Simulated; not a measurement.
# What went wrong? Ge, the end x = 1 of the diamond Si-Ge line (64 atoms)

Program: an electronic-structure code. The cell: 64 Ge.

Input file input.yaml:

```yaml
crystal:
  lattice:
    - [11.52, 0.0, 0.0]
    - [0.0, 11.52, 0.0]
    - [0.0, 0.0, 11.52]
  atoms:
    - { symbol: Ge, position: [0.00282, 0.99894, 0.99908] }
    - { symbol: Ge, position: [0.12314, 0.1265, 0.121] }
    - { symbol: Ge, position: [0.00303, 0.24868, 0.25055] }
    - { symbol: Ge, position: [0.12457, 0.37754, 0.37142] }
    - { symbol: Ge, position: [0.24944, 0.99933, 0.25197] }
    - { symbol: Ge, position: [0.37309, 0.1247, 0.37348] }
    - { symbol: Ge, position: [0.25007, 0.25101, 0.99809] }
    - { symbol: Ge, position: [0.37699, 0.37657, 0.12587] }
    - { symbol: Ge, position: [0.00156, 0.99881, 0.49979] }
    - { symbol: Ge, position: [0.12338, 0.12453, 0.62592] }
    - { symbol: Ge, position: [0.9988, 0.24931, 0.74881] }
    - { symbol: Ge, position: [0.12353, 0.37383, 0.87498] }
    - { symbol: Ge, position: [0.24806, 0.00041, 0.75288] }
    - { symbol: Ge, position: [0.37629, 0.12467, 0.87346] }
    - { symbol: Ge, position: [0.2487, 0.25294, 0.50009] }
    - { symbol: Ge, position: [0.37389, 0.37533, 0.62865] }
    - { symbol: Ge, position: [0.00021, 0.50107, 0.00052] }
    - { symbol: Ge, position: [0.12439, 0.62302, 0.12439] }
    [... 40 atom lines left out ...]
    - { symbol: Ge, position: [0.50008, 0.74961, 0.75231] }
    - { symbol: Ge, position: [0.6245, 0.87618, 0.87444] }
    - { symbol: Ge, position: [0.74779, 0.50054, 0.75087] }
    - { symbol: Ge, position: [0.87725, 0.62481, 0.87393] }
    - { symbol: Ge, position: [0.75098, 0.75042, 0.50049] }
    - { symbol: Ge, position: [0.87487, 0.87701, 0.62564] }
kpoints:
  mp_grid: { grid: [1, 1, 1] }
hamiltonian:
  xc: pbe
scf:
  occupations: { method: fermi_dirac, width: 0.025 }
  eigensolver: { kind: { support_functions: { accuracy: tight } } }
  max_iter: 100
output:
  forces: true
```

Run with:

```bash
dft run input.yaml --threads 4 --pin off --max-ram 8192MiB --backend cpu --events-out ev --progress --plain --runs-dir out
```

What it wrote:

```text
Error: YAML parse error: error: line 77 column 47: unknown variant `tight`, expected one of low, medium, high
  --> <input>:77:47
   |
75 | scf:
76 |   occupations: { method: fermi_dirac, width: 0.025 }
77 |   eigensolver: { kind: { support_functions: { accuracy: tight } } }
   |                                               ^ unknown variant `tight`, expected one of low, medium, high
78 |   max_iter: 100
79 | output:
   |
```

It took 0.02 s on 4 threads of Intel Xeon Platinum 8488C (Sapphire Rapids), shared host; peak memory 0.035 GiB.

Q: Name the fault and the fix.

An unknown accuracy word: support_functions.accuracy = "tight".

The fix is to type low, medium or high.

The program refused it before any cycle.

[Logs are printed without paths, hosts, clocks, repeated set-up lines and the standing remarks that a program may print on its own settings, such as how far it seeks lower states.]

[Hosts, paths, dates, database ids (printed as entryN), source tags and the programs' standing remarks are cut or masked in the printed files.]
